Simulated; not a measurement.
# Zr13Mo3 (Mo on 19 % of the Zr sites, one arrangement): core-level shifts, part 2 of 2

Wanted: how composition and neighbours shift and broaden the core lines of Zr13Mo3 (Mo on 19 % of the Zr sites, one arrangement).

DFT, PBE, plane-wave PAW, default files, scalar-relativistic.

So far: Starting point; Relaxing the atoms.

**3. Valence states**

First the ground state, then the DOS by atom and shell, which the cross sections turn into spectra.

input.yaml reads:

```yaml
crystal:
  lattice:
    - [-4.7433124929, 2.7385527446, 5.0614913495]
    - [-4.7433124929, 2.7385527446, -5.0614913495]
    - [-3.1622083286, -5.4771054892, -5.0614913495]
  atoms:
    - { symbol: Zr, position: [0.5488942045, 0.8980670895, 0.6827640233] }
    - { symbol: Mo, position: [0.0802322688, 0.3566014942, 0.6930635051] }
    - { symbol: Mo, position: [0.2017397053, 0.7766285167, 0.4356051369] }
    - { symbol: Zr, position: [0.7079482778, 0.2558312113, 0.4554508563] }
    - { symbol: Zr, position: [0.8456498404, 0.6272954305, 0.2201668112] }
    - { symbol: Zr, position: [0.3225681722, 0.1506987837, 0.1645293075] }
    - { symbol: Zr, position: [0.4261770247, 0.528169775, -0.0899020846] }
    - { symbol: Zr, position: [-0.0284764356, -0.0102551064, -0.0416719315] }
    - { symbol: Zr, position: [0.9134669328, 0.8017812243, 0.5681291918] }
    - { symbol: Zr, position: [0.3560230836, 0.3579297261, 0.5592569304] }
    - { symbol: Zr, position: [0.4914598586, 0.7108503848, 0.3017742756] }
    - { symbol: Zr, position: [1.0253973776, 0.1812881017, 0.3271055116] }
    - { symbol: Zr, position: [0.1324544819, 0.5605813848, 0.0672114239] }
    - { symbol: Zr, position: [0.6236856025, 0.0682194539, 0.0459951409] }
    - { symbol: Zr, position: [0.7738180352, 0.4404339801, 0.8026325402] }
    - { symbol: Mo, position: [0.2456282361, 0.9625452162, 0.8078893614] }
kpoints:
  mp_grid: { grid: [4, 4, 4] }
scf:
  occupations: { method: fermi_dirac, width: 0.08 }
  n_extra_bands: 18
hamiltonian:
  xc: pbe
  pseudopotentials: { kind: paw }
output:
  forces: true
  stress: true
  dos:
    projected: true
    de: 0.05
    e_range: [-30, 12]
    method: { smearing: { sigma: 0.1, scheme: gaussian } }
```

Started as:

```sh
$ dft run input.yaml --threads 4 --pin off --max-ram 14336MiB --backend cpu --events-out ev --progress --plain --runs-dir out
```

Numbers of over 12 decimals in the logs are rounded to 6 here.

The program printed:

```text
[...]
Crystal: 16 atoms, lattice volume = 350.655 Å³
Basis set: ecut = 420 eV, 6843 PW (Γ), exchange–correlation on 100×100×120 points (8 copies of the dense FFT grid, shifted against one another)
Bands: 117, of which v1, the nominal top of the filled ones, is band 99 counted from 1 (98 counted from 0)
Symmetry: 1 space group operations
[...]
k-points: 36 of 64 (time reversal used)
[...]
SCF iter   1: F=—  HF=-69256.573877 eV  |F-HF|=—  |Δ(HF+E_count)|=         —  Δρ=5.09e-3  dr2=1.35e-1  ethr=1.77e-3  ⟨swp⟩=6.4  Hψ=14981  notcnv=0
[...]
SCF iter   7: F=-69256.575074 eV  HF=-69256.575074 eV  |F-HF|=3.81e-9  |Δ(HF+E_count)|=   2.56e-9  Δρ=1.59e-6  dr2=1.10e-8  ethr=5.05e-11  ⟨swp⟩=5.4  Hψ=12889  notcnv=0
SCF 1 converged in 7 iterations: F = -69256.575074 eV  dr2 = 1.10e-8
[...]
SCF converged after 7 iterations
Free energy (F): -69256.575074 eV
[...]
Internal energy: -69256.118024 eV  (E = F + TS)
E sigma→0 (E₀):  -69256.346549 eV
Entropy (-TS):   -0.457050 eV (-28.566 meV/atom)
Fermi energy:    14.592585 eV
[...]
--- Forces (eV/Å), atoms counted from 1 ---
  atom   1  Zr     0.00122341     0.00107579     0.00672985
  atom   2  Mo    -0.00049846    -0.03666379    -0.00855758
  atom   3  Mo    -0.00020562    -0.01459475     0.00398469
  atom   4  Zr     0.00701818     0.00596464     0.00992876
  atom   5  Zr    -0.01293165    -0.00078240     0.01001348
  atom   6  Zr    -0.00762069     0.00301218     0.01892983
  atom   7  Zr    -0.01354788     0.00151320     0.01193902
  atom   8  Zr     0.00847243     0.00518155    -0.00507152
  atom   9  Zr     0.00316188    -0.01004090    -0.01011563
  atom  10  Zr    -0.02733449    -0.00068979     0.02378927
  atom  11  Zr     0.01985997    -0.00574319     0.00723810
  atom  12  Zr     0.00552883     0.00393661    -0.02518905
  atom  13  Zr    -0.01435261    -0.00430014     0.00655768
  atom  14  Zr     0.01487288     0.01056826    -0.02711890
  atom  15  Zr     0.01047494     0.01994962    -0.01941120
  atom  16  Mo     0.00588105     0.02160930    -0.00364159
  max |Σ_I F_I| component: 5.20e-6 eV/Å
--- Stress (GPa, compression-positive) ---
       -4.232419      -3.859406      -0.401503
       -3.859406       0.296930      -0.733601
       -0.401503      -0.733601      -1.340196
  P = ⅓ Tr σ = -1.7586 GPa (-17.586 kbar)
--- Band table (eV; the first three rows and the last of 36) ---
  k-point 0: bands = [... 95 lower, 14.0390, 14.1561, 14.2494, 14.3275, 14.3717, 14.4952, 14.7780, 14.8752, ... 14 higher]
  k-point 1: bands = [... 95 lower, 14.1630, 14.2375, 14.2704, 14.3805, 14.4381, 14.5114, 14.5675, 14.9311, ... 14 higher]
  k-point 2: bands = [... 95 lower, 13.9988, 14.1787, 14.1799, 14.3184, 14.4232, 14.5777, 14.6855, 14.9186, ... 14 higher]
  k-point 35: bands = [... 95 lower, 14.3001, 14.3421, 14.4403, 14.5493, 14.6192, 14.7980, 14.9007, 14.9600, ... 14 higher]
```

Run time: 57 s. Hardware: 4 threads of Arm Neoverse V1, shared host; peak memory 1.8 GiB; 3.8 min of CPU time.

Reading the cycles: dr2 is the Hartree energy of the density residual (eV), the measure of convergence; HF is the Harris–Foulkes estimate of the energy, which meets the free energy F at convergence.

This step gave:

- smearing term TS: 0.4570 eV
- pressure: -1.759 GPa
- zero of energy: Fermi level
- share of occupied states in no projected shell: 0.0066 of the occupied states in the window
- DOS at the Fermi level: 21.19 states/eV/cell

The DOS has structure finer than the step of the table below, so its rows give means over 1 eV, whole bins alone (the curve runs from -28.9 to 1.43 eV). Peaks (eV: height): total -26.4: 98.6, -1.5: 25.5; Zr 4d -0.2: 17.1; Mo 4d -2.4: 5.47, -1.5: 8.08; Zr 5s -4.4: 2.15, -3.6: 3.01, -2.7: 4.06, 0.3: 1.56; Zr 5p* 0.4: 1.23, 1.2: 0.935.

* holds the states left over by the projection beside any projected weight of its own, shared among the starred shells. The DOS by E, zero at the Fermi level; means over each step; 7 of 8 lines; values in states/eV/cell:

```tsv
E (eV)	total	Zr 4d	Mo 4d	Zr 5s	Zr 5p*	Mo 5s	Mo 5p*
-28	0	0	0	0	0	0	0
-27	33.2	0.369	0.0804	0.296	0	0.0842	0.0171
-26	44.8	0.255	0.0676	0.110	0	0.0292	0.0176
-25	0	0	0	0	0	0	0
-24	0	0	0	0	0	0	0
-23	0	0	0	0	0	0	0
-22	0	0	0	0	0	0	0
-21	0	0	0	0	0	0	0
-20	0	0	0	0	0	0	0
-19	0	0	0	0	0	0	0
-18	0	0	0	0	0	0	0
-17	0	0	0	0	0	0	0
-16	0	0	0	0	0	0	0
-15	0	0	0	0	0	0	0
-14	0	0	0	0	0	0	0
-13	0	0	0	0	0	0	0
-12	0	0	0	0	0	0	0
-11	0	0	0	0	0	0	0
-10	0	0	0	0	0	0	0
-9	0	0	0	0	0	0	0
-8	0	0	0	0	0	0	0
-7	0	0	0	0	0	0	0
-6	0.0204	1.8e-5	0	0.0168	1.4e-5	0.00363	2.3e-6
-5	1.07	0.0132	0.00316	0.833	0.0177	0.200	0.00225
-4	2.68	0.217	0.0571	1.85	0.0772	0.467	0.0116
-3	12.8	5.51	2.89	3.39	0.212	0.769	0.0359
-2	19.7	11.6	5.24	2.07	0.347	0.378	0.0675
-1	22.7	15.0	6.02	0.746	0.596	0.134	0.119
0	22.0	16.1	3.15	1.29	1.01	0.262	0.210
```

Simulated valence spectra by photon energy, shown to 13 eV, since a deeper line would dwarf them at some energies; the 100 % can be that line's tail at the edge; this run's widths, added to any smearing of the DOS itself: Gaussian 0.2 eV, Lorentzian 0.05 eV plus 0.08 an eV of depth. Intensity against binding energy, zero at the Fermi level; values in % of the maximum within 13 eV:

```tsv
binding energy (eV)	21.2 eV	60 eV	1486.7 eV	5414.7 eV
-1.0	1.31	1.51	1.90	3.31
-0.5	2.67	2.72	3.23	4.73
0.0	50.3	41.3	47.4	49.6
0.5	96.4	85.8	92.5	93.1
1.0	94.5	90.0	92.7	91.9
1.5	96.2	96.8	96.7	97.8
2.0	73.3	72.9	75.4	88.5
2.5	65.5	69.6	71.1	94.4
3.0	38.7	43.0	45.1	72.2
3.5	9.13	12.0	14.3	36.9
4.0	3.36	5.38	7.11	22.7
4.5	1.72	3.62	5.18	19.2
5.0	0.988	2.27	3.38	12.2
5.5	0.655	1.49	2.31	7.50
6.0	0.475	1.07	1.75	5.01
6.5	0.366	0.930	1.60	4.49
7.0	0.292	0.859	1.54	4.38
7.5	0.239	0.822	1.53	4.40
8.0	0.200	0.806	1.55	4.51
8.5	0.169	0.805	1.59	4.66
9.0	0.145	0.814	1.64	4.85
9.5	0.126	0.831	1.70	5.08
10.0	0.111	0.857	1.78	5.35
10.5	0.0981	0.890	1.87	5.65
11.0	0.0874	0.929	1.97	5.98
11.5	-	0.976	2.09	6.36
12.0	-	1.03	2.22	6.78
12.5	-	1.09	2.37	7.25
```

Maxima picked by a test of local sharpness, so broad peaks and shoulders can be missing; peaks within 0.45 eV of a curve's cut are left out. Valence peaks, by row:

```tsv
photon energy (eV)	binding energy (eV)	height (% of the maximum within 13 eV)	main shell	its share (%)
21.2	1.35	100	Zr 4d	70.02
21.2	0.65	97.65	Zr 4d	76.77
60	26.45	159.1	Zr 4p	99.38
60	2.2	73.52	Mo 4d	54.12
60	1.4	100	Mo 4d	57.14
60	0.7	88.91	Zr 4d	49.67
1487	26.45	356	Zr 4p	99.67
1487	2.15	75.73	Zr 4d	55.62
1487	1.4	100	Zr 4d	56.76
1487	0.65	94.23	Zr 4d	64.86
5415	26.45	1108	Zr 4p	99.81
5415	2.45	94.54	Zr 4d	34.23
5415	1.4	100	Zr 4d	48.7
5415	0.6	94	Zr 4d	56.07
```

Shapes are the site's partial DOS without matrix elements, which overweights lines from ligand s bands. Table of intensity by emission energy less the core level's binding energy, zero at the Fermi level; read off at these points; values in % of the unpolarised maximum:

```tsv
emission energy less the core level's binding energy (eV)	Zr L-beta2	Mo L-beta2
-28.0	0.893	0.638
-27.0	1.25	0.847
-26.0	1.23	0.851
-25.0	0.890	0.672
-24.0	0.630	0.529
-23.0	0.499	0.461
-22.0	0.441	0.438
-21.0	0.421	0.442
-20.0	0.425	0.463
-19.0	0.445	0.499
-18.0	0.479	0.548
-17.0	0.526	0.611
-16.0	0.588	0.690
-15.0	0.668	0.791
-14.0	0.770	0.919
-13.0	0.903	1.08
-12.0	1.08	1.30
-11.0	1.31	1.59
-10.0	1.64	2.00
-9.0	2.11	2.59
-8.0	2.83	3.48
-7.0	4.00	4.95
-6.0	6.12	7.62
-5.0	10.6	13.2
-4.0	22.3	27.4
-3.0	52.2	61.4
-2.0	86.1	93.6
-1.5	96.6	99.9
-1.0	99.8	95.2
0.0	68.0	56.5
1.0	24.8	23.2
```

Sums over each group's atoms; left-over states aren't shared out by site. Site centres, by row:

```tsv
group	element	shell	occupied states	centre of occupied part (eV)	centre up to the window's top (eV)
Zr	Zr	5s	9.885	-3.794	-3.183
Zr	Zr	4p	76.66	-26.46	-26.46
Zr	Zr	4d	41.07	-1.774	-0.9796
Mo	Mo	5s	2.163	-4.212	-3.499
Mo	Mo	4d	16.2	-1.816	-1.391
```

Window up to 1.4 eV. Shell moments, by row:

```tsv
element	shell	occupied states an atom	centre of occupied part (eV)	rms width of occupied part (eV)	centre up to the window's top (eV)	rms width up to the window's top (eV)
Zr	5s	0.7604	-3.794	4.874	-3.183	4.777
Zr	4p	5.897	-26.46	0.2999	-26.46	0.2999
Zr	5p*	0.1297	-1.4	1.116	-0.4177	1.359
Zr	4d	3.159	-1.774	3.204	-0.9796	2.885
Mo	5s	0.721	-4.212	5.403	-3.499	5.28
Mo	5p*	0.1203	-3.733	7.492	-1.636	5.889
Mo	4d	5.4	-1.816	2.52	-1.391	2.493
```

Shapes are the site's partial DOS without matrix elements, which overweights lines from ligand s bands. Emission peaks, by row:

```tsv
line	energy (eV)	height (%)
Zr L-beta2	-1.1	100
Mo L-beta2	-1.45	100
```

Recipe: projected DOS times atomic cross section and asymmetry factor (linear light, 54.7° from the polarisation), occupied states only, Fermi edge at 77 K, a Lorentzian width of 0.05 eV growing by 0.08 eV per eV of binding energy, and a resolution of 0.2 eV. Curves are cut 10 eV under the photon energy, above any shell that the free atom's threshold puts out of reach, or at the lower edge of the window: 11.2 eV at 21.2 eV, 28.9 eV at 60 eV, 28.9 eV at 1486.7 eV and 28.9 eV at 5414.7 eV. A star in tables and legends marks shells that hold the states left over by the projection (0.7 % of the filled ones), a stand-in for orbitals that the files don't project on. Matrix elements of the solid and inelastic losses aren't modelled, nor non-dipole terms, which matter above 3 keV.

Share of each shell in the spectrum's area (%), by photon energy:

```tsv
shell	21.2 eV	60 eV	1486.7 eV	5414.7 eV
Zr 5s	0.1	1.3	1.1	2.2
Zr 4p	0.0	65.9	80.5	91.3
Zr 4d	73.4	15.2	11.4	3.6
Mo 4d	26.4	17.4	6.7	2.3
```

The largest force component on a free atom is 0.037 eV/Å, a little over the usual target of 0.03 eV/Å. At the Fermi level the DOS is 21.19 states/eV a cell, and on the broadened curves Zr 4d holds 74 % of the total there.

**4. Core levels by total-energy differences**

XPS shifts tell sites apart. Each chosen atom gets a core hole in a self-consistent pass of its own.

input.yaml reads:

```yaml
crystal:
  lattice:
    - [-4.7433124929, 2.7385527446, 5.0614913495]
    - [-4.7433124929, 2.7385527446, -5.0614913495]
    - [-3.1622083286, -5.4771054892, -5.0614913495]
  atoms:
    - { symbol: Zr, position: [0.5488942045, 0.8980670895, 0.6827640233] }
    - { symbol: Mo_h, position: [0.0802322688, 0.3566014942, 0.6930635051] }
    - { symbol: Mo_h, position: [0.2017397053, 0.7766285167, 0.4356051369] }
    - { symbol: Zr, position: [0.7079482778, 0.2558312113, 0.4554508563] }
    - { symbol: Zr, position: [0.8456498404, 0.6272954305, 0.2201668112] }
    - { symbol: Zr_h, position: [0.3225681722, 0.1506987837, 0.1645293075] }
    - { symbol: Zr, position: [0.4261770247, 0.528169775, -0.0899020846] }
    - { symbol: Zr, position: [-0.0284764356, -0.0102551064, -0.0416719315] }
    - { symbol: Zr, position: [0.9134669328, 0.8017812243, 0.5681291918] }
    - { symbol: Zr_h, position: [0.3560230836, 0.3579297261, 0.5592569304] }
    - { symbol: Zr, position: [0.4914598586, 0.7108503848, 0.3017742756] }
    - { symbol: Zr_h, position: [1.0253973776, 0.1812881017, 0.3271055116] }
    - { symbol: Zr, position: [0.1324544819, 0.5605813848, 0.0672114239] }
    - { symbol: Zr, position: [0.6236856025, 0.0682194539, 0.0459951409] }
    - { symbol: Zr, position: [0.7738180352, 0.4404339801, 0.8026325402] }
    - { symbol: Mo_h, position: [0.2456282361, 0.9625452162, 0.8078893614] }
kpoints:
  mp_grid: { grid: [4, 4, 4] }
scf:
  occupations: { method: fermi_dirac, width: 0.08 }
  n_extra_bands: 16
hamiltonian:
  xc: pbe
  pseudopotentials: { kind: paw }
output:
  forces: true
  core_levels:
    shells: { Zr_h: "3d", Mo_h: "3d" }
    counted_from: fermi_level
    add_spin: false
```

The program printed:

```text
[...]
Crystal: 16 atoms, lattice volume = 350.655 Å³
Basis set: ecut = 420 eV, 6843 PW (Γ), exchange–correlation on 100×100×120 points (8 copies of the dense FFT grid, shifted against one another)
Bands: 115, of which v1, the nominal top of the filled ones, is band 99 counted from 1 (98 counted from 0)
Symmetry: 1 space group operations
[...]
k-points: 36 of 64 (time reversal used)
[...]
SCF iter   1: F=—  HF=-69256.573550 eV  |F-HF|=—  |Δ(HF+E_count)|=         —  Δρ=5.09e-3  dr2=1.34e-1  ethr=1.77e-3  ⟨swp⟩=6.8  Hψ=14713  notcnv=0
[...]
SCF iter   7: F=-69256.575074 eV  HF=-69256.575074 eV  |F-HF|=8.12e-9  |Δ(HF+E_count)|=   1.23e-8  Δρ=1.99e-6  dr2=1.87e-8  ethr=5.05e-11  ⟨swp⟩=6.0  Hψ=13457  notcnv=0
SCF 1 converged in 7 iterations: F = -69256.575074 eV  dr2 = 1.87e-8
[...]
── core hole 1/6: 3d of Mo_h 1 ──
── 3d of Mo_h 1: 226.382 eV over the cell without the hole, in 11 iterations ──
── core hole 2/6: 3d of Mo_h 2 ──
── 3d of Mo_h 2: 226.217 eV over the cell without the hole, in 10 iterations ──
── core hole 3/6: 3d of Zr_h 5 ──
── 3d of Zr_h 5: 177.455 eV over the cell without the hole, in 10 iterations ──
── core hole 4/6: 3d of Zr_h 9 ──
── 3d of Zr_h 9: 177.482 eV over the cell without the hole, in 10 iterations ──
── core hole 5/6: 3d of Zr_h 11 ──
── 3d of Zr_h 11: 177.587 eV over the cell without the hole, in 10 iterations ──
── core hole 6/6: 3d of Mo_h 15 ──
── 3d of Mo_h 15: 226.460 eV over the cell without the hole, in 10 iterations ──
SCF converged after 7 iterations
Free energy (F): -69256.575074 eV
[...]
Internal energy: -69256.118024 eV  (E = F + TS)
E sigma→0 (E₀):  -69256.346549 eV
Entropy (-TS):   -0.457050 eV (-28.566 meV/atom)
Fermi energy:    14.592585 eV
[...]
--- Forces (eV/Å), atoms counted from 1 ---
  atom   1  Zr       0.00122334     0.00108494     0.00674075
  atom   2  Mo_h    -0.00049943    -0.03666342    -0.00855789
  atom   3  Mo_h    -0.00020842    -0.01459587     0.00398273
  atom   4  Zr       0.00701960     0.00596645     0.00993109
  atom   5  Zr      -0.01293749    -0.00078494     0.01000799
  atom   6  Zr_h    -0.00761730     0.00300952     0.01893719
  atom   7  Zr      -0.01353682     0.00150824     0.01194886
  atom   8  Zr       0.00846927     0.00517146    -0.00508408
  atom   9  Zr       0.00317163    -0.01003850    -0.01011275
  atom  10  Zr_h    -0.02733916    -0.00069063     0.02378752
  atom  11  Zr       0.01985026    -0.00574226     0.00723225
  atom  12  Zr_h     0.00553624     0.00394435    -0.02518404
  atom  13  Zr      -0.01435117    -0.00430032     0.00656117
  atom  14  Zr       0.01486506     0.01056533    -0.02712366
  atom  15  Zr       0.01047633     0.01994645    -0.01941359
  atom  16  Mo_h     0.00588208     0.02161017    -0.00364110
  max |Σ_I F_I| component: 1.24e-5 eV/Å
--- Band table (eV; the first three rows and the last of 36) ---
  k-point 0: bands = [... 95 lower, 14.0390, 14.1561, 14.2494, 14.3275, 14.3717, 14.4952, 14.7780, 14.8752, ... 12 higher]
  k-point 1: bands = [... 95 lower, 14.1630, 14.2375, 14.2704, 14.3805, 14.4381, 14.5114, 14.5675, 14.9311, ... 12 higher]
  k-point 2: bands = [... 95 lower, 13.9988, 14.1787, 14.1799, 14.3184, 14.4232, 14.5777, 14.6855, 14.9186, ... 12 higher]
  k-point 35: bands = [... 95 lower, 14.3001, 14.3421, 14.4403, 14.5493, 14.6192, 14.7980, 14.9007, 14.9600, ... 12 higher]
--- Core levels from the Fermi level (as output.core_levels.counted_from types it; a hole's nearest image at 7.5 Å) ---
  the holes have no spin, as output.core_levels.add_spin types it
  atom         alike  shell      binding/eV   shift/eV difference/eV images/eV   SCF
  Mo_h 1           1     3d         226.382     +0.000       226.382         –    11
  Mo_h 2           1     3d         226.217     -0.165       226.217         –    10
  Zr_h 5           1     3d         177.455     +0.000       177.455         –    10
  Zr_h 9           1     3d         177.482     +0.027       177.482         –    10
  Zr_h 11          1     3d         177.587     +0.132       177.587         –    10
  Mo_h 15          1     3d         226.460     +0.078       226.460         –    10
  the dataset of Mo_h with a 3d hole: scattering error 0.005 eV; free atom: scalar-relativistic, large and small components
  the two lines of Mo_h's 3d: 3d3/2 +1.908 eV and 3d5/2 -1.272 eV off its levels, 2 : 3 in strength
  the dataset of Zr_h with a 3d hole: scattering error 0.000 eV; free atom: scalar-relativistic, large and small components
  the two lines of Zr_h's 3d: 3d3/2 +1.430 eV and 3d5/2 -0.953 eV off its levels, 2 : 3 in strength
```

It took 8.5 min on 4 threads; peak memory 1.9 GiB.

This step gave:

- smearing term TS: 0.4571 eV

Levels are total-energy differences with one electron taken from the core. The electron goes to the Fermi level, so the difference is a binding energy from E_F. The hole's nearest image is 7.5 Å away, and the holes carry no spin, so absolute levels are rough.

```tsv
atom	region	shell	level (eV)	shift (eV)	j lines (eV)	doubts
Mo2	-	3d	226.38	-0.08	228.29 / 225.11	-
Mo3	-	3d	226.22	-0.24	228.13 / 224.94	-
Zr6	-	3d	177.46	-0.13	178.88 / 176.50	-
Zr10	-	3d	177.48	-0.11	178.91 / 176.53	-
Zr12	-	3d	177.59	+0.00	179.02 / 176.63	-
Mo16	-	3d	226.46	+0.00	228.37 / 225.19	-
```

Levels of p, d and f shells are means over their two j lines, weighted by degeneracy; the splitting comes from the atom's own solve. Shifts count from the last listed atom of each element.

The Mo 3d lines of the listed atoms alone (other atoms of the cell aren't counted), as Gaussians 0.5 eV wide, no depth weighting. Intensity against Mo 3d level; read off at these points:

Mo 3d level (eV), intensity (%) and a bar:
```
   224.00          0 
   224.20          0 
   224.40          2 
   224.60         13 ####
   224.80         49 ###############
   225.00         94 ############################
   225.08        100 ##############################
   225.20         89 ###########################
   225.40         41 ############
   225.60          9 ###
   225.80          1 
   226.00          0 
   226.20          0 
   226.40          0 
   226.60          0 
   226.80          0 
   227.00          0 
   227.20          0 
   227.40          0 
   227.60          1 
   227.80         10 ###
   228.00         36 ###########
   228.20         64 ###################
   228.26         67 ####################
   228.40         57 #################
   228.60         24 #######
   228.80          5 #
   229.00          0 
   229.20          0 
   229.40          0
```

The Zr 3d lines of the listed atoms alone (other atoms of the cell aren't counted), as Gaussians 0.5 eV wide, no depth weighting. Table of intensity by Zr 3d level; read off at these points:

```tsv
Zr 3d level (eV)	intensity (%)
175.500	8.2e-4
175.750	0.114
176.000	4.08
176.250	38.4
176.500	97.0
176.548	100.0
176.750	67.4
177.000	13.1
177.250	0.702
177.500	0.0102
177.750	0
178.000	0.00647
178.250	0.481
178.500	9.20
178.750	46.5
178.948	66.6
179.000	63.9
179.250	24.3
179.500	2.58
179.750	0.0756
180.000	6.0e-4
```

**5. Summary of results**

```yaml
spread_of_the_mo_level_over_the_listed_sites: 0.24 eV
spread_of_the_zr_level_over_the_listed_sites: 0.13 eV
strongest_listed_peak_within_13_ev_of_the_zero_at_1486p7_ev: 1.4 eV binding, mostly Zr 4d
strongest_listed_peak_within_13_ev_of_the_zero_at_21p2_ev: 1.4 eV binding, mostly Zr 4d
zr_4d_centre_of_the_filled_part: -1.77 eV (3.2 states an atom)
mo_4d_centre_of_the_filled_part: -1.82 eV (5.4 states an atom)
```

What this shows: Over the listed sites the core levels spread as follows: Mo 0.24 eV and Zr 0.13 eV. Among the sites run, the most bound Mo 3d level is that of Mo16, bonded to 11 Zr and 2 Mo; the least bound, 0.24 eV shallower, that of Mo3, bonded to 9 Zr and 2 Mo. At 21.2 eV the valence spectrum has its highest listed peaks within 10.8 eV at 0.7 eV (Zr 4d) and 1.4 eV (Zr 4d). At 1486.7 eV the valence spectrum has its highest listed peaks within 13 eV at 0.7 eV (Zr 4d), 1.4 eV (Zr 4d) and 2.1 eV (Zr 4d), and the deeper Zr 4p line at 26.4 eV is higher still (without the spin–orbit splitting that a measurement shows). The shell named is the one with most of the intensity, cross sections included, not always the one with most states there. Shifts mix charge transfer, volume and screening, so their sign doesn't give the direction of charge flow by itself.

[Logs are printed without paths, hosts, clocks, repeated set-up lines and the standing remarks that a program may print on its own settings, such as how far it seeks lower states.]

[Hosts, paths, dates, database ids (printed as entryN), source tags and the programs' standing remarks are cut or masked in the printed files.]

[Maps of the electrostatic potential energy from the program leave out the sawtooth potential of an applied field or a dipole correction, so their vacuum need not be flat; work functions include it.]
